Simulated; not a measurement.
# SrHfO3 (model cell, started as cubic perovskite with Hf in the octahedra): a soft mode frozen in, part 2 of 3

Which phase does SrHfO3 (model cell, started as cubic perovskite with Hf in the octahedra) fall into along its unstable mode, and how much energy does it gain?

DFT PBEsol, scalar-relativistic, plane waves, PAW; PAW set soft_1.

So far, highest frequency on the path or at a solved wavevector (cm⁻¹): step 2 (the dispersion) 866. Also lowest frequency on the path (cm⁻¹): step 2 -176.

The structure was built from a prototype and need not be the compound's stable phase.

### 4. The mode frozen in, largest atomic shift 0.32 Å

The atoms are moved along the unstable eigenvector, the largest shift by 0.32 Å, with the cell fixed.

Input file input.yaml:

```yaml
crystal:
  lattice:
    - [4.1062890954, 4.1062890954, 0.0]
    - [4.1062890954, 0.0, 4.1062890954]
    - [4.1062890954, 0.0, -4.1062890954]
  atoms:
    - { symbol: Sr, position: [0.0, 0.0, 0.0] }
    - { symbol: Sr, position: [0.0, 0.5, 0.5] }
    - { symbol: Hf, position: [0.5, 0.25, 0.75] }
    - { symbol: Hf, position: [0.5, 0.75, 0.25] }
    - { symbol: O, position: [0.444895704, 0.0, 0.0] }
    - { symbol: O, position: [0.555104296, 0.5, 0.5] }
    - { symbol: O, position: [0.0, 0.555104296, 0.0] }
    - { symbol: O, position: [0.0, -0.055104296, 0.5] }
    - { symbol: O, position: [0.444895704, 0.055104296, 0.5] }
    - { symbol: O, position: [0.555104296, 0.444895704, 0.0] }
kpoints:
  mp_grid: { grid: [6, 6, 6] }
hamiltonian:
  xc: pbesol
  pseudopotentials: { kind: paw, paw: { folder: soft_1 }, xc_functional: pbe }
scf:
  occupations: { method: gaussian, width: 0.02 }
output:
  forces: true
  stress: true
  eigenvalues: true
```

Command:

```sh
> dft run input.yaml --threads 4 --pin off --max-ram 16384MiB --backend cpu --events-out ev --progress --plain --runs-dir out
```

Numbers of over 12 decimals in the logs are rounded to 6 here.

What it wrote:

```text
[...]
Crystal: 10 atoms, lattice volume = 138.477 Å³
Basis set: ecut = 420 eV, 2733 PW (Γ), exchange–correlation on 80×80×80 points (8 copies of the dense FFT grid, shifted against one another)
Bands: 65, of which v1, the nominal top of the filled ones, is band 54 counted from 1 (53 counted from 0)
Symmetry: 12 space group operations
[...]
k-points: 32 of 216
[...]
k-point 0: bands = [... 50 lower, 9.9194, 9.9264, 9.9264, 10.0351, 14.1205, 14.1276, 14.1276, 15.0638, ... 5 higher]
  k-point 1: bands = [... 50 lower, 9.6461, 9.8181, 9.9165, 9.9165, 14.4162, 14.4591, 14.4591, 15.5616, ... 5 higher]
  k-point 2: bands = [... 50 lower, 9.3782, 9.6845, 9.6845, 9.7207, 15.1363, 15.1363, 15.1866, 16.3179, ... 5 higher]
  k-point 31: bands = [... 50 lower, 9.4102, 9.4102, 9.7161, 9.7161, 15.5571, 15.5571, 16.2196, 16.2196, ... 5 higher]
[key lines of the parts left out:]
SCF converged after 10 iterations
Free energy (F): -41565.904398 eV
Fermi energy:    12.085425 eV
P = ⅓ Tr σ = -2.7514 GPa (-27.514 kbar)
```

Wall time 6.5 s (4 threads of Arm Neoverse V1, shared host); peak memory 0.64 GiB; 24 s of CPU time.

This step gave:

```
pressure                         : -2.751 GPa
gap on the k-mesh                : 4.070 eV
energy from the undistorted cell : -34.32 meV/atom
```

The energy, extrapolated to zero smearing, is -34.32 meV/atom against the undistorted cell.

The run ends at a pressure of -2.75 GPa, with forces up to 0.14 eV/Å.

### 5. Energy along the mode, all amplitudes (two of the runs are shown above)

An imaginary frequency means negative curvature, so the energy should fall and then rise again as anharmonic terms take over.

This step gave:

* depth at the lowest point sampled: 34.32 meV/atom
* largest atomic shift at that point: 0.32 Å

The energy from the parent by largest atomic shift:

| largest atomic shift (Å) | energy from the parent (meV/atom) |
| --- | --- |
| 0.000 | 0 |
| 0.040 | -0.867 |
| 0.080 | -3.40 |
| 0.140 | -9.87 |
| 0.220 | -21.5 |
| 0.320 | -34.3 |
| 0.450 | -29.2 |
| 0.600 | 50.9 |

Displacement at unit largest shift by atom:

| atom | x (Å) | y (Å) | z (Å) | size |
| --- | --- | --- | --- | --- |
| Sr1 | 0.000 | 0.000 | 0.000 | 0.000 |
| Sr2 | 0.000 | 0.000 | 0.000 | 0.000 |
| Hf3 | 0.000 | 0.000 | 0.000 | 0.000 |
| Hf4 | 0.000 | 0.000 | 0.000 | 0.000 |
| O5 | -0.707 | -0.707 | 0.000 | 1.000 |
| O6 | 0.707 | 0.707 | 0.000 | 1.000 |
| O7 | 0.707 | 0.000 | 0.707 | 1.000 |
| O8 | -0.707 | 0.000 | -0.707 | 1.000 |
| O9 | 0.000 | -0.707 | 0.707 | 1.000 |
| O10 | 0.000 | 0.707 | -0.707 | 1.000 |

The lowest of the steps tried is at 0.32 Å, 34.3 meV/atom below the parent; the bottom of the well need not coincide with a step.

### 6. Relaxation from the frozen mode

Starting from the lowest point found, all atoms and the cell are let go, so that strain and other modes of the same symmetry can join in.

Changes to input.yaml since step 4:

```diff
@@ -22,3 +22,3 @@
 scf:
-  occupations: { method: gaussian, width: 0.02 }
+  occupations: { method: fixed }
 output:
@@ -27 +27,6 @@
   eigenvalues: true
+relax:
+  adjacent_minimum: "off"
+  f_tol: 0.002
+  max_steps: 120
+  cell: { stress_tol: 0.03 }
```

What it wrote:

```text
[...]
Crystal: 10 atoms, lattice volume = 138.477 Å³
Basis set: ecut = 420 eV, 2733 PW (Γ), exchange–correlation on 80×80×80 points (8 copies of the dense FFT grid, shifted against one another)
Bands: 65, of which v1, the nominal top of the filled ones, is band 54 counted from 1 (53 counted from 0)
Symmetry: 12 space group operations
[...]
k-points: 32 of 216
[...]
SCF iter   1: F=—  HF=-41568.328671 eV  |F-HF|=—  |Δ(HF+E_count)|=         —  Δρ=9.22e-2  dr2=9.43e0  ethr=3.10e-3  ⟨swp⟩=5.3  Hψ=7170  notcnv=0  defer=242
[...]
SCF iter  10: F=-41565.904398 eV  HF=-41565.904398 eV  |F-HF|=3.13e-10  |Δ(HF+E_count)|=   5.42e-9  Δρ=1.31e-6  dr2=1.64e-9  ethr=9.26e-11  ⟨swp⟩=17.3  Hψ=13148  notcnv=0
SCF 1 converged in 10 iterations: F = -41565.904398 eV  dr2 = 1.64e-9
[...]
relax step   1: F+E_penalty+E_count = -41565.90439811 eV  Δ(F+E_penalty+E_count) = +0.000e0 eV  max|allowed force component| = 1.009e-1 eV/Å  Δτ_max = 0.0000 Å  P = -2.751 GPa  Ω = 138.477 Å³  (10 SCF iters, dr2 threshold 1.00e-7 eV, accepted)
Crystal: 10 atoms, lattice volume = 134.479 Å³
Basis set: ecut = 420 eV, 2661 PW (Γ), exchange–correlation on 80×80×80 points (8 copies of the dense FFT grid, shifted against one another)
[...]
iter 1 solved again at ethr=1.39e-5 eV; its pass at ethr=3.10e-3 eV (dr2=1.50e-2 eV) is discarded
[...]
SCF iter   7: F=-41565.958886 eV  HF=-41565.958886 eV  |F-HF|=8.52e-8  |Δ(HF+E_count)|=   2.28e-7  Δρ=1.09e-5  dr2=8.80e-8  ethr=9.26e-10  ⟨swp⟩=13.8  Hψ=14057  notcnv=0
SCF 2 converged in 7 iterations: F = -41565.958886 eV  dr2 = 8.80e-8
relax step   2: F+E_penalty+E_count = -41565.95888630 eV  Δ(F+E_penalty+E_count) = -5.449e-2 eV  max|allowed force component| = 6.561e-2 eV/Å  Δτ_max = 0.0457 Å  P = +1.520 GPa  Ω = 134.479 Å³  energy of the carried Pulay correction = +9.469e-3 eV  (7 SCF iters, dr2 threshold 1.00e-6 eV, accepted)
Crystal: 10 atoms, lattice volume = 134.918 Å³
Basis set: ecut = 420 eV, 2685 PW (Γ), exchange–correlation on 80×80×80 points (8 copies of the dense FFT grid, shifted against one another)
[...]
SCF iter   5: F=-41565.966216 eV  HF=-41565.966217 eV  |F-HF|=6.30e-7  |Δ(HF+E_count)|=   2.33e-6  Δρ=3.10e-5  dr2=8.32e-7  ethr=9.26e-10  ⟨swp⟩=12.6  Hψ=14548  notcnv=0
SCF 3 converged in 5 iterations: F = -41565.966216 eV  dr2 = 8.32e-7
relax step   3: F+E_penalty+E_count = -41565.96621614 eV  Δ(F+E_penalty+E_count) = -7.330e-3 eV  max|allowed force component| = 2.432e-2 eV/Å  Δτ_max = 0.0108 Å  P = +0.968 GPa  Ω = 134.918 Å³  energy of the carried Pulay correction = +8.417e-3 eV  (5 SCF iters, dr2 threshold 1.00e-6 eV, accepted)
[...]
relax step   4: F+E_penalty+E_count = -41565.96863092 eV  Δ(F+E_penalty+E_count) = -2.415e-3 eV  max|allowed force component| = 1.562e-2 eV/Å  Δτ_max = 0.0142 Å  P = -0.437 GPa  Ω = 135.728 Å³  energy of the carried Pulay correction = +6.482e-3 eV  (6 SCF iters, dr2 threshold 1.00e-6 eV, accepted)
[...]
relax step   5: F+E_penalty+E_count = -41565.97013353 eV  Δ(F+E_penalty+E_count) = -1.503e-3 eV  max|allowed force component| = 3.700e-4 eV/Å  Δτ_max = 0.0054 Å  P = -0.006 GPa  Ω = 135.481 Å³  energy of the carried Pulay correction = +7.070e-3 eV  (5 SCF iters, dr2 threshold 7.94e-7 eV, accepted)
[...]
relax step   6: F+E_penalty+E_count = -41565.96371573 eV  Δ(F+E_penalty+E_count) = +6.418e-3 eV  max|allowed force component| = 3.001e-4 eV/Å  Δτ_max = 0.0000 Å  P = -0.093 GPa  Ω = 135.481 Å³  stress off target by 1.22e-1 GPa  SCF on the basis re-selected at this cell (its energy is not comparable with the rows above)  (8 SCF iters)
[...]
relax step   7: F+E_penalty+E_count = -41565.96392734 eV  Δ(F+E_penalty+E_count) = -2.116e-4 eV  max|allowed force component| = 1.404e-5 eV/Å  Δτ_max = 0.0005 Å  P = -0.004 GPa  Ω = 135.404 Å³  energy of the carried Pulay correction = +1.835e-4 eV  (4 SCF iters, dr2 threshold 3.74e-8 eV, accepted)
[...]
SCF iter   1: F=—  HF=-41565.963765 eV  |F-HF|=—  |Δ(HF+E_count)|=         —  Δρ=6.70e-6  dr2=3.73e-8  ethr=1.14e-6  ⟨swp⟩=3.9  Hψ=13010  notcnv=0  defer=283
eigensolver tolerance schedule: the retry pair's looser diagonalisation over-reported the residual by 32991.30 of it (diagonalisation noise at an unbounded share of the residual, at the tolerance the schedule requests for it); recorded, not acted on — ethr = c·dr2/N_el stays at c = 1.0e-1
[...]
SCF iter   2: F=—  HF=-41565.963764 eV  |F-HF|=—  |Δ(HF+E_count)|=   7.17e-7  Δρ=4.25e-6  dr2=2.06e-8  ethr=3.46e-11  ⟨swp⟩=4.1  Hψ=6292  notcnv=0  defer=279
[...]
SCF iter   5: F=-41565.963764 eV  HF=-41565.963764 eV  |F-HF|=2.91e-11  |Δ(HF+E_count)|=  1.75e-10  Δρ=1.54e-7  dr2=1.98e-11  ethr=1.00e-12  ⟨swp⟩=15.8  Hψ=14175  notcnv=0
SCF 8 converged in 5 iterations: F = -41565.963764 eV  dr2 = 1.98e-11
relax step   8: F+E_penalty+E_count = -41565.96376421 eV  Δ(F+E_penalty+E_count) = +1.631e-4 eV  max|allowed force component| = 2.886e-5 eV/Å  Δτ_max = 0.0000 Å  P = -0.006 GPa  Ω = 135.404 Å³  stress off target by 7.97e-3 GPa  SCF on the basis re-selected at this cell (its energy is not comparable with the rows above)  (5 SCF iters)
[...]
SCF converged after 5 iterations
Free energy (F): -41565.963764 eV
[...]
Internal energy: -41565.963764 eV  (E = F + TS)
E sigma→0 (E₀):  -41565.963764 eV
Fermi energy:    10.349027 eV
[...]
--- Forces (eV/Å), atoms counted from 1 ---
  atom   1  Sr     0.00000000     0.00000000     0.00000000
  atom   2  Sr    -0.00000000     0.00000000     0.00000000
  atom   3  Hf     0.00000000     0.00000000     0.00000000
  atom   4  Hf     0.00000000    -0.00000000     0.00000000
  atom   5  O      0.00002886     0.00002886     0.00000000
  atom   6  O     -0.00002886    -0.00002886    -0.00000000
  atom   7  O     -0.00002886    -0.00000000    -0.00002886
  atom   8  O      0.00002886     0.00000000     0.00002886
  atom   9  O     -0.00000000     0.00002886    -0.00002886
  atom  10  O      0.00000000    -0.00002886     0.00002886
  max |Σ_I F_I| component: 1.85e-17 eV/Å
--- Stress (GPa, compression-positive) ---
       -0.005570       0.001199       0.001199
        0.001199      -0.005570      -0.001199
        0.001199      -0.001199      -0.005570
  P = ⅓ Tr σ = -0.0056 GPa (-0.056 kbar)
--- Band table (eV; the first three rows and the last of 32) ---
  k-point 0: bands = [... 50 lower, 10.0585, 10.1749, 10.1749, 10.3490, 14.4175, 14.5330, 14.5330, 15.6233, ... 7 higher]
  k-point 1: bands = [... 50 lower, 9.8763, 10.0052, 10.1343, 10.1343, 14.7182, 14.8523, 14.8523, 16.1342, ... 7 higher]
  k-point 2: bands = [... 50 lower, 9.5931, 9.9029, 9.9222, 9.9222, 15.4884, 15.5102, 15.5102, 16.5456, ... 7 higher]
  k-point 31: bands = [... 50 lower, 9.7236, 9.7236, 9.9963, 9.9963, 15.8398, 15.8398, 16.5088, 16.5088, ... 7 higher]
--- Relaxed structure (6 steps of the walk, 6 accepted, 2 SCFs on fresh bases) ---
  F+E_penalty+E_count = -41565.96376421 eV   max|allowed force component| = 2.886e-5 eV/Å   (the final SCF, on the basis selected at the relaxed cell)
  cell:  # Å, volume = 135.4040 Å³
    - [4.086771, 4.086771, 5.204170427930421e-18]
    - [4.086771, 3.469446951953614e-18, 4.086771]
    - [4.064657, 0.022114, -4.064657]
  atoms:
    - { symbol: Sr, position: [0, 0, 0] }
    - { symbol: Sr, position: [-2.0582900618279498e-19, 0.5, 0.500000] }
    - { symbol: Hf, position: [0.5, 0.25, 0.75] }
    - { symbol: Hf, position: [0.500000, 0.750000, 0.25] }
    - { symbol: O, position: [0.433555, 7.454006415794181e-19, -7.535556498055717e-19] }
    - { symbol: O, position: [0.566445, 0.500000, 0.5] }
    - { symbol: O, position: [-4.336808689942018e-19, 0.566445, 0.0] }
    - { symbol: O, position: [6.505213034913027e-19, -0.066445, 0.5] }
    - { symbol: O, position: [0.433555, 0.066445, 0.500000] }
    - { symbol: O, position: [0.566445, 0.433555, -8.326672684688674e-17] }
```

Elapsed: 49 s, on 4 threads; peak memory 0.66 GiB.

Relaxation path:

| step | energy less that of the first step (eV) | largest force component (eV/Å) | pressure (GPa) | volume (Å³) |
| --- | --- | --- | --- | --- |
| 1 | 0.0000 | 0.1009 | -2.75 | 138.48 |
| 2 | -0.0545 | 0.0656 | 1.52 | 134.48 |
| 3 | -0.0618 | 0.0243 | 0.97 | 134.92 |
| 4 | -0.0642 | 0.0156 | -0.44 | 135.73 |
| 5 | -0.0657 | 0.0004 | -0.01 | 135.48 |
| 6* | -0.0593 | 0.0003 | -0.09 | 135.48 |
| 7 | -0.0595 | 0.0000 | 0.00 | 135.40 |
| 8* | -0.0594 | 0.0000 | -0.01 | 135.40 |

Relaxation steps marked * repeat the geometry before them on a plane-wave basis chosen anew for their cell, so energy and pressure can jump there.

Forces are held to the 12 operations that the run works with; a distortion that breaks them can't arise in this run.

| conventional cell, symmetrised | before | after | change |
| --- | --- | --- | --- |
| a (Å) | 5.807 | 5.780 | -0.5 % |
| b (Å) | 5.807 | 5.780 | -0.5 % |
| c (Å) | 14.225 | 14.042 | -1.3 % |
| volume (Å³/atom) | 13.85 | 13.54 | -2.2 % |

The atoms that moved most (Å, as changes of fractional coordinates times the final cell):

| atom | dx | dy | dz | length |
| --- | --- | --- | --- | --- |
| O7 | 0.046 | 0.000 | 0.046 | 0.066 |
| O10 | 0.000 | 0.046 | -0.046 | 0.066 |
| O6 | 0.046 | 0.046 | 0.000 | 0.066 |
| O8 | -0.046 | 0.000 | -0.046 | 0.066 |
| O5 | -0.046 | -0.046 | 0.000 | 0.066 |
| O9 | 0.000 | -0.046 | 0.046 | 0.066 |

Numbers from this step:

```yaml
pressure: -0.005570 GPa
gap_on_the_k_mesh: 4.068 eV
volume_per_atom: 13.54 Å³
```

The distorted start has space group R-3c; the relaxation ends in R-3c.

### 7. The new phase in its own primitive cell

The relaxed structure is symmetrised, reduced to its primitive cell and relaxed tightly, as its phonons need.

input.yaml, the sections that differ from step 6:

```yaml
crystal:
  lattice:
    - [2.8897835518, 1.6684173115, 4.6806949058]
    - [-2.8897835518, 1.6684173115, 4.6806949058]
    - [0.0, -3.336834623, 4.6806949058]
  atoms:
    - { symbol: Sr, position: [0.75, 0.75, 0.75] }
    - { symbol: Sr, position: [0.25, 0.25, 0.25] }
    - { symbol: Hf, position: [0.5, 0.5, 0.5] }
    - { symbol: Hf, position: [0.0, 0.0, 0.0] }
    - { symbol: O, position: [0.18355508, 0.75, 0.31644492] }
    - { symbol: O, position: [0.81644492, 0.25, 0.68355508] }
    - { symbol: O, position: [0.31644492, 0.18355508, 0.75] }
    - { symbol: O, position: [0.68355508, 0.81644492, 0.25] }
    - { symbol: O, position: [0.25, 0.68355508, 0.81644492] }
    - { symbol: O, position: [0.75, 0.31644492, 0.18355508] }
relax:
  adjacent_minimum: "off"
  f_tol: 0.001
  max_steps: 60
  cell: { stress_tol: 0.01 }
# kpoints, hamiltonian, scf, output: as in step 6
```

What it wrote:

```text
[...]
Crystal: 10 atoms, lattice volume = 135.404 Å³
Basis set: ecut = 420 eV, 2685 PW (Γ), exchange–correlation on 80×80×80 points (8 copies of the dense FFT grid, shifted against one another)
Bands: 65, of which v1, the nominal top of the filled ones, is band 54 counted from 1 (53 counted from 0)
Symmetry: 12 space group operations
[...]
k-points: 32 of 216
[...]
- { symbol: Hf, position: [0.500000, 0.500000, 0.500000] }
    - { symbol: Hf, position: [0.0, 0.0, 0.0] }
    - { symbol: O, position: [0.183555, 0.75, 0.316445] }
    - { symbol: O, position: [0.81644492, 0.250000, 0.68355508] }
    - { symbol: O, position: [0.316445, 0.183555, 0.750000] }
    - { symbol: O, position: [0.683555, 0.816445, 0.25] }
    - { symbol: O, position: [0.25, 0.68355508, 0.816445] }
    - { symbol: O, position: [0.75, 0.316445, 0.183555] }
[key lines of the parts left out:]
SCF converged after 7 iterations
Free energy (F): -41565.963764 eV
Fermi energy:    10.349026 eV
P = ⅓ Tr σ = -0.0056 GPa (-0.056 kbar)
```

Run time: 14 s. Hardware: 4 threads; peak memory 0.64 GiB.

Little changed from the start: no atom moved by 0.005 Å and no cell edge by 0.1 %.

Numbers from this step:

| Item | Value |
| --- | --- |
| pressure | -0.005576 GPa |
| direct gap on mesh | 4.068 eV |

The largest force component left is 0.041 meV/Å and the pressure is -0.006 GPa, within the tolerances set. The cell now holds 13.54 Å³/atom.

(Continued in part 3 of 3.)

[Logs are printed without paths, hosts, clocks, repeated set-up lines and the standing remarks that a program may print on its own settings, such as how far it seeks lower states.]

[Hosts, paths, dates, database ids (printed as entryN), source tags and the programs' standing remarks are cut or masked in the printed files.]
